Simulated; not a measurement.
# Which site? C in place of N in random wurtzite alloy of AlN and GaN (72 atoms), part 3 of 3

At which site of random wurtzite alloy of AlN and GaN (72 atoms) does C in place of N cost least, and what about the site decides it?

Kohn-Sham DFT, PBE, PAW (set soft_2), plane waves.

The cell: 27 Al, 36 N and 9 Ga. Sampling is at Γ alone, for a cell whose shortest periodic width is 8 Å.

So far. Step 3 (Relaxation): The relaxation converged after 4 steps, 1.40 eV below its start, with a largest force component of 0.042 eV/Å. Step 5 (C on a site of N, site N46): The relaxation converged after 5 steps, 0.213 eV below its start, with a largest force component of 0.029 eV/Å.

### 6. C on a site of N, site N66

The site has 4 bonded neighbours (AlGa3) at 1.92 Å on average. 

Input file input.yaml:

```yaml
crystal:
  lattice:
    - [9.3939, 0.0, 0.0]
    - [-4.69695, 8.13536, 0.0]
    - [0.0, 0.0, 10.0656]
  atoms:
    [... atom lines 1 to 62 left out ...]
    - { symbol: Al, position: [0.77869, 0.55509, 0.74925] }
    - { symbol: "N", position: [0.66677, 0.3347, 0.80945] }
    - { symbol: Ga, position: [0.66619, 0.66453, 0.99904], spin: 0.6 }
    - { symbol: C, position: [0.78286, 0.8915, 0.05665], spin: 0.6 }
    - { symbol: Ga, position: [0.77737, 0.88806, 0.25011], spin: 0.6 }
    - { symbol: "N", position: [0.66326, 0.66074, 0.31127] }
    - { symbol: Al, position: [0.666, 0.66542, 0.50044] }
    [... atom lines 70 to 72 left out ...]
magnetization:
  spin_polarized: true
kpoints:
  mp_grid: { grid: [1, 1, 1] }
hamiltonian:
  xc: pbe
scf:
  occupations: { method: fermi_dirac, width: 0.025 }
  lower_state_search: "off"
output:
  forces: true
  eigenvalues: true
relax:
  f_tol: 0.05
  max_steps: 90
```

Run with:

```bash
dft run input.yaml --threads 4 --pin off --max-ram 8192MiB --backend cpu --events-out ev --progress --plain --runs-dir out
```

Numbers of over 12 decimals in the logs are rounded to 6 here.

What it wrote:

```text
[...]
Crystal: 72 atoms, lattice volume = 769.241 Å³
Basis set: ecut = 420 eV, 14937 PW (Γ), exchange–correlation on 128×128×144 points (8 copies of the dense FFT grid, shifted against one another)
Bands: 262, of which v1, the nominal top of the filled ones, is band 189 counted from 1 (188 counted from 0)
Symmetry: 1 space group operations
[...]
k-points: 1
[...]
Starting moments: Σ|m| = 3 μB on 5 of 72 sites
[...]
SCF iter   1: F=—  HF=-62372.676117 eV  |F-HF|=—  |Δ(HF+E_count)|=         —  Δρ=7.28e-2 (↑6.46e-2 ↓7.28e-2)  dr2=1.63e2  dr2_m=2.38e0  M=0.093 μB ∫|m|=0.335 μB  β_m=0.30  ethr=3.10e-3  ⟨swp⟩=6.0  Hψ=2177  notcnv=0  defer=14
[...]
SCF iter   8: F=—  HF=-62324.553660 eV  |F-HF|=—  |Δ(HF+E_count)|=   2.96e-2  Δρ=8.72e-4 (↑6.70e-4 ↓8.72e-4)  dr2=1.01e-1  dr2_m=7.27e-4  M=0.995 μB ∫|m|=1.061 μB  β_m=0.72  ethr=8.29e-5  ⟨swp⟩=4.5  Hψ=620  notcnv=0  defer=138
[...]
SCF iter  17: F=-62324.526302 eV  HF=-62324.526309 eV  |F-HF|=7.27e-6  |Δ(HF+E_count)|=   2.09e-6  Δρ=2.09e-5 (↑9.33e-6 ↓2.09e-5)  dr2=7.03e-6  dr2_m=6.20e-7  M=0.997 μB ∫|m|=1.069 μB  β_m=0.79  ethr=4.07e-9  ⟨swp⟩=2.5  Hψ=1666  notcnv=0
SCF iter  18: F=-62324.526305 eV  HF=-62324.526308 eV  |F-HF|=2.44e-6  |Δ(HF+E_count)|=   9.23e-7  Δρ=6.65e-6 (↑4.47e-6 ↓6.65e-6)  dr2=2.91e-6  dr2_m=5.18e-8  M=0.997 μB ∫|m|=1.069 μB  ethr=1.87e-9  ⟨swp⟩=3.0  Hψ=1713  notcnv=0
SCF 1 converged in 18 iterations: F = -62324.526305 eV  dr2 = 2.91e-6
[...]
relax step   1: F+E_penalty+E_count = -62324.52630544 eV  Δ(F+E_penalty+E_count) = +0.000e0 eV  max|allowed force component| = 7.816e-1 eV/Å  Δτ_max = 0.0000 Å  (18 SCF iters, dr2 threshold 6.25e-5 eV, accepted)
[...]
relax step   2: F+E_penalty+E_count = -62324.60526087 eV  Δ(F+E_penalty+E_count) = -7.896e-2 eV  max|allowed force component| = 3.898e-1 eV/Å  Δτ_max = 0.0264 Å  (8 SCF iters, dr2 threshold 3.82e-5 eV, accepted)
[...]
relax step   3: F+E_penalty+E_count = -62324.64408802 eV  Δ(F+E_penalty+E_count) = -3.883e-2 eV  max|allowed force component| = 2.418e-1 eV/Å  Δτ_max = 0.0373 Å  (8 SCF iters, dr2 threshold 9.50e-6 eV, accepted)
[...]
relax step   4: F+E_penalty+E_count = -62324.65016860 eV  Δ(F+E_penalty+E_count) = -6.081e-3 eV  max|allowed force component| = 1.033e-1 eV/Å  Δτ_max = 0.0117 Å  (6 SCF iters, dr2 threshold 1.45e-5 eV, accepted)
[...]
relax step   5: F+E_penalty+E_count = -62324.65184283 eV  Δ(F+E_penalty+E_count) = -1.674e-3 eV  max|allowed force component| = 1.131e-2 eV/Å  Δτ_max = 0.0051 Å  (8 SCF iters, accepted)
SCF converged after 8 iterations
Magnetization: 0.9999 μB (188.9999 up, 188.0001 down)
Absolute magnetization: 1.1172 μB (∫|ρ↑−ρ↓|, with the PAW one-centre terms)
[...]
Per-site moments (μB) at R_I (Å): [(-0.000429125, 0.780770), (0.021017, 0.775883), (-1.9063472799227805e-5, 0.773973), (-0.000910364, 0.773973), (-7.252778080081446e-5, 0.798705), [...]
Free energy (F): -62324.651843 eV
[...]
Internal energy: -62324.650157 eV  (E = F + TS)
E sigma→0 (E₀):  -62324.651000 eV
Entropy (-TS):   -0.001686 eV (-0.023 meV/atom)
Fermi energy:    8.407170 eV
[...]
Σ components = -62324.651843   (vs F -62324.651843, Δ=0.00e0)
--- Forces (eV/Å), atoms counted from 1 ---
  atom   1  Al     0.00000483    -0.00338782    -0.00329059
  atom   2  N      0.00045857     0.01131087     0.00592347
  atom   3  Al    -0.00028610    -0.00192978    -0.00052985
  atom   4  N     -0.00075782    -0.00204290     0.00470740
[...]
atom  72  N      0.00290280    -0.00751723    -0.00781813
  max |Σ_I F_I| component: 1.03e-5 eV/Å
--- Band table (eV) ---
[...]
--- Relaxed structure (5 steps of the walk, 5 accepted, 0 SCFs on fresh bases) ---
  F+E_penalty+E_count = -62324.65184283 eV   max|allowed force component| = 1.131e-2 eV/Å
  atoms:
    - { symbol: Al, position: [0.00893899, 0.00343336, -0.00221231] }
    - { symbol: N, position: [0.113733, 0.224774, 0.056887] }
    - { symbol: Al, position: [0.113072, 0.223256, 0.246754] }
    - { symbol: N, position: [0.00922529, 0.00558975, 0.308206] }
[...]
- { symbol: N, position: [0.662798, 0.659393, 0.802108] }
```

It took 67 s on 4 threads of Intel Xeon Platinum 8175M at 2.50GHz (Skylake/Cascade Lake), shared host; peak memory 1.5 GiB.

The relaxation converged after 5 steps, 0.126 eV below its start, with a largest force component of 0.011 eV/Å.

The surroundings of the C atom, after relaxation, nearest first, numbered as they follow in the input and with coordinates relative to it.

| atom | x | y | z | distance (Å) | bonds | moment (μB) |
| --- | --- | --- | --- | --- | --- | --- |
| C66 | 0.00 | 0.00 | 0.00 | 0.00 | 4 | 0.27 |
| Al1 | 1.58 | 0.91 | -0.61 | 1.92 | 4 | 0.00 |
| Ga67 | -0.05 | -0.02 | 1.94 | 1.94 | 4 | 0.00 |
| Ga65 | -0.10 | -1.87 | -0.64 | 1.97 | 4 | 0.02 |
| Ga49 | -1.68 | 0.85 | -0.62 | 1.98 | 4 | 0.02 |
| N18 | 3.10 | -0.03 | 0.01 | 3.10 | 4 | 0.02 |
| N4 | 1.57 | 0.92 | 2.51 | 3.10 | 4 | 0.00 |
| N8 | 1.58 | 0.91 | -2.51 | 3.11 | 4 | 0.00 |
| N2 | 1.52 | 2.71 | -0.02 | 3.11 | 4 | 0.02 |
| Ga71 | -0.03 | -0.02 | -3.11 | 3.11 | 4 | 0.00 |

The column of bonds counts only the pairs N-Al within 2.33 Å, N-Ga within 2.38 Å, Al-C within 2.21 Å, Ga-C within 2.22 Å; other neighbours, such as metal atoms beside each other in a compound, aren't counted, and periodic images can show an atom twice.

The largest move is 0.06 Å, by Ga65.

### 7. C on a site of N, site N60

The site has 4 bonded neighbours (Al3Ga) at 1.91 Å on average. 

Input and log are left out; they have the form of those shown for this kind of step.

Wall time 62 s (4 threads of Intel Xeon Platinum 8175M at 2.50GHz (Skylake/Cascade Lake), shared host); peak memory 1.5 GiB; 3.9 min of CPU time.

The relaxation converged after 5 steps, 0.216 eV below its start, with a largest force component of 0.024 eV/Å.

### 8. C on a site of N, site N64

The site has 4 bonded neighbours (Al4) at 1.90 Å on average. 

input.yaml, the sections that differ from step 6:

```yaml
crystal:
  lattice:
    - [9.3939, 0.0, 0.0]
    - [-4.69695, 8.13536, 0.0]
    - [0.0, 0.0, 10.0656]
  atoms:
    [... atom lines 1 to 60 left out ...]
    - { symbol: Al, position: [0.66635, 0.33402, 0.5019] }
    - { symbol: "N", position: [0.77873, 0.55624, 0.55935] }
    - { symbol: Al, position: [0.77869, 0.55509, 0.74925], spin: 0.6 }
    - { symbol: C, position: [0.66677, 0.3347, 0.80945], spin: 0.6 }
    - { symbol: Ga, position: [0.66619, 0.66453, 0.99904] }
    - { symbol: "N", position: [0.78286, 0.8915, 0.05665] }
    - { symbol: Ga, position: [0.77737, 0.88806, 0.25011] }
    [... atom lines 68 to 72 left out ...]
# magnetization, kpoints, hamiltonian, scf, output, relax: as in step 6
```

What it wrote:

```text
[...]
Crystal: 72 atoms, lattice volume = 769.241 Å³
Basis set: ecut = 420 eV, 14937 PW (Γ), exchange–correlation on 128×128×144 points (8 copies of the dense FFT grid, shifted against one another)
Bands: 262, of which v1, the nominal top of the filled ones, is band 189 counted from 1 (188 counted from 0)
Symmetry: 1 space group operations
[...]
k-points: 1
[...]
Starting moments: Σ|m| = 3 μB on 5 of 72 sites
[...]
SCF iter   1: F=—  HF=-62370.741822 eV  |F-HF|=—  |Δ(HF+E_count)|=         —  Δρ=6.79e-2 (↑6.57e-2 ↓6.79e-2)  dr2=1.60e2  dr2_m=2.66e-1  M=0.235 μB ∫|m|=0.486 μB  β_m=0.30  ethr=3.10e-3  ⟨swp⟩=6.0  Hψ=2177  notcnv=0  defer=10
[...]
SCF iter   3: F=—  HF=-62324.850120 eV  |F-HF|=—  |Δ(HF+E_count)|=    1.58e1  Δρ=1.81e-2 (↑1.74e-2 ↓1.81e-2)  dr2=8.35e0  dr2_m=3.88e-2  M=0.713 μB ∫|m|=0.779 μB  β_m=0.30  ethr=3.10e-3  ⟨swp⟩=4.0  Hψ=802  notcnv=0  defer=132
[...]
SCF iter   9: F=—  HF=-62323.706800 eV  |F-HF|=—  |Δ(HF+E_count)|=   7.41e-4  Δρ=1.18e-3 (↑9.99e-4 ↓1.18e-3)  dr2=1.66e-2  dr2_m=5.97e-3  M=0.997 μB ∫|m|=1.038 μB  β_m=0.30  ethr=1.02e-5  ⟨swp⟩=2.0  Hψ=681  notcnv=0  defer=134
[...]
SCF iter  11: F=—  HF=-62323.718726 eV  |F-HF|=—  |Δ(HF+E_count)|=   7.65e-3  Δρ=1.49e-3 (↑4.21e-4 ↓1.49e-3)  dr2=1.66e-2  dr2_m=5.38e-3  M=0.999 μB ∫|m|=1.061 μB  β_m=0.23  ethr=3.97e-6  ⟨swp⟩=2.0  Hψ=608  notcnv=0  defer=134
[...]
SCF iter  20: F=-62323.724830 eV  HF=-62323.724835 eV  |F-HF|=5.09e-6  |Δ(HF+E_count)|=   3.53e-6  Δρ=1.72e-5 (↑6.37e-6 ↓1.72e-5)  dr2=6.85e-6  dr2_m=4.55e-7  M=0.998 μB ∫|m|=1.088 μB  β_m=0.82  ethr=5.87e-9  ⟨swp⟩=3.0  Hψ=1710  notcnv=0
SCF iter  21: F=-62323.724833 eV  HF=-62323.724834 eV  |F-HF|=1.36e-6  |Δ(HF+E_count)|=   6.10e-7  Δρ=7.01e-6 (↑4.09e-6 ↓7.01e-6)  dr2=1.83e-6  dr2_m=9.98e-8  M=0.998 μB ∫|m|=1.088 μB  ethr=1.82e-9  ⟨swp⟩=2.0  Hψ=1351  notcnv=0
SCF 1 converged in 21 iterations: F = -62323.724833 eV  dr2 = 1.83e-6
[...]
relax step   1: F+E_penalty+E_count = -62323.72483296 eV  Δ(F+E_penalty+E_count) = +0.000e0 eV  max|allowed force component| = 8.505e-1 eV/Å  Δτ_max = 0.0000 Å  (21 SCF iters, dr2 threshold 6.25e-5 eV, accepted)
[...]
relax step   2: F+E_penalty+E_count = -62323.90144935 eV  Δ(F+E_penalty+E_count) = -1.766e-1 eV  max|allowed force component| = 5.358e-1 eV/Å  Δτ_max = 0.0435 Å  (7 SCF iters, dr2 threshold 4.52e-5 eV, accepted)
[...]
relax step   3: F+E_penalty+E_count = -62323.95152916 eV  Δ(F+E_penalty+E_count) = -5.008e-2 eV  max|allowed force component| = 8.754e-2 eV/Å  Δτ_max = 0.0443 Å  (7 SCF iters, dr2 threshold 1.79e-5 eV, accepted)
[...]
relax step   4: F+E_penalty+E_count = -62323.95406992 eV  Δ(F+E_penalty+E_count) = -2.541e-3 eV  max|allowed force component| = 3.670e-2 eV/Å  Δτ_max = 0.0075 Å  (8 SCF iters, accepted)
SCF converged after 8 iterations
Magnetization: 1.0000 μB (189.0000 up, 188.0000 down)
Absolute magnetization: 1.1166 μB (∫|ρ↑−ρ↓|, with the PAW one-centre terms)
[...]
Per-site moments (μB) at R_I (Å): [(6.011050168058446e-6, 0.774545), (0.00123505, 0.780291), (8.541444331254443e-6, 0.775532), (-0.000134145, 0.776450), (-2.9635596710464216e-5, 0.798566), [...]
Free energy (F): -62323.954070 eV
[...]
Internal energy: -62323.954014 eV  (E = F + TS)
E sigma→0 (E₀):  -62323.954042 eV
Entropy (-TS):   -0.000056 eV (-0.001 meV/atom)
Fermi energy:    8.415255 eV
[...]
Σ components = -62323.954070   (vs F -62323.954070, Δ=0.00e0)
--- Forces (eV/Å), atoms counted from 1 ---
  atom   1  Al     0.00022600    -0.00124808     0.00285399
  atom   2  N      0.00134478    -0.00334533     0.00151748
  atom   3  Al     0.00305529     0.00022773    -0.00391692
  atom   4  N      0.00195739     0.00053724     0.00428716
[...]
atom  72  N     -0.00882198    -0.00903667     0.01719595
  max |Σ_I F_I| component: 6.02e-5 eV/Å
--- Band table (eV) ---
[...]
--- Relaxed structure (4 steps of the walk, 4 accepted, 0 SCFs on fresh bases) ---
  F+E_penalty+E_count = -62323.95406992 eV   max|allowed force component| = 3.670e-2 eV/Å
  atoms:
    - { symbol: Al, position: [0.00238165, 0.00143187, 0.000233486] }
    - { symbol: N, position: [0.109958, 0.223331, 0.056287] }
    - { symbol: Al, position: [0.112321, 0.223856, 0.245439] }
    - { symbol: N, position: [0.00641402, 0.00422722, 0.304148] }
[...]
- { symbol: N, position: [0.665669, 0.660364, 0.804894] }
```

It took 69 s on 4 threads; peak memory 1.5 GiB.

The relaxation converged after 4 steps, 0.229 eV below its start, with a largest force component of 0.037 eV/Å.

A closer look about the C atom, after relaxation: 10 atoms, nearest first, numbered in the order of the input, with positions taken from that point.

| atom | x | y | z | distance (Å) | bonds | moment (μB) |
| --- | --- | --- | --- | --- | --- | --- |
| C64 | 0.00 | 0.00 | 0.00 | 0.00 | 4 | 0.33 |
| Al31 | -1.57 | -0.96 | -0.61 | 1.94 | 4 | 0.00 |
| Al63 | 0.10 | 1.84 | -0.64 | 1.95 | 4 | 0.01 |
| Al57 | -0.03 | 0.03 | 1.95 | 1.95 | 4 | 0.00 |
| Al55 | 1.63 | -0.87 | -0.68 | 1.97 | 4 | 0.01 |
| N50 | 1.57 | -0.85 | 2.47 | 3.05 | 4 | 0.04 |
| N72 | -1.52 | 2.66 | -0.06 | 3.06 | 4 | 0.07 |
| Al61 | 0.01 | 0.00 | -3.08 | 3.08 | 4 | 0.00 |
| N30 | -1.53 | -0.95 | -2.52 | 3.10 | 4 | 0.01 |
| N56 | 1.58 | -2.66 | -0.06 | 3.10 | 4 | 0.07 |

The column of bonds counts only the pairs N-Al within 2.33 Å, N-Ga within 2.38 Å, Al-C within 2.21 Å; other neighbours, such as metal atoms beside each other in a compound, aren't counted, and periodic images can show an atom twice.

The largest move is 0.08 Å, by Al55.

### 9. C on a site of N, site N18

The site has 4 bonded neighbours (Al4) at 1.90 Å on average. 

Input and log are left out; they have the form of those shown for this kind of step.

Elapsed: 72 s, on 4 threads of Intel Xeon Platinum 8175M at 2.50GHz (Skylake/Cascade Lake), shared host; peak memory 1.5 GiB; 4.5 min of CPU time.

The relaxation converged after 4 steps, 0.223 eV below its start, with a largest force component of 0.030 eV/Å.

### 10. The sites compared

All these cells hold the same atoms, so their energies can be compared with no chemical potential.

| site | neighbours | mean distance (Å) | atoms within 6 Å | energy over the best site (eV) | before relaxation (eV) | gain on relaxing (eV) | moment (μB) |
| --- | --- | --- | --- | --- | --- | --- | --- |
| N66 | AlGa3 | 1.92 | 91 | 0.00 | 0.00 | 0.13 | 1.0 |
| N60 | Al3Ga | 1.91 | 91 | 0.43 | 0.52 | 0.22 | 1.0 |
| N46 | Al3Ga | 1.90 | 90 | 0.49 | 0.58 | 0.21 | 1.0 |
| N64 | Al4 | 1.90 | 91 | 0.70 | 0.80 | 0.23 | 1.0 |
| N18 | Al4 | 1.90 | 90 | 0.70 | 0.80 | 0.22 | 1.0 |

Neighbours are those of the relaxed host within 2.33 Å (N-Al), 2.38 Å (N-Ga); other pairs aren't counted.

### 11. What came out

The cheapest site is N66 (4 neighbours, AlGa3); the dearest, N18 (4 neighbours, Al4), costs 0.70 eV more. The make-up of the first shell tracks the energy: each Ga neighbour changes it by about -0.23 eV, over 3 kinds of shell. Sites with the same first shell differ by up to 0.06 eV, from their geometry, farther neighbours or both. Relaxation gains 0.13 to 0.23 eV and leaves the best site the same.

Caveats: Defects are neutral and interact with their images. The reference ran with gaussian smearing of 0.05 eV, but 5 of the 5 defect cells with fermi-dirac smearing of 0.025 eV, spin polarised. In the spin-polarised runs the search for a state of lower energy was switched off. Only 5 of the 36 N sites were tried; unless symmetry makes the others alike to these, a cheaper one may exist. A local or semilocal functional tends to spread out the unpaired spin of such defects. The host structure and its lattice constant were typed by rule, without a check against the phase diagram. The pressure of 4.4 GPa says that the cell would expand at this level of theory.

The DFT runs together took 6.3 min of wall time.

[Logs are printed without paths, hosts, clocks, repeated set-up lines and the standing remarks that a program may print on its own settings, such as how far it seeks lower states.]

[Hosts, paths, dates, database ids (printed as entryN), source tags and the programs' standing remarks are cut or masked in the printed files.]
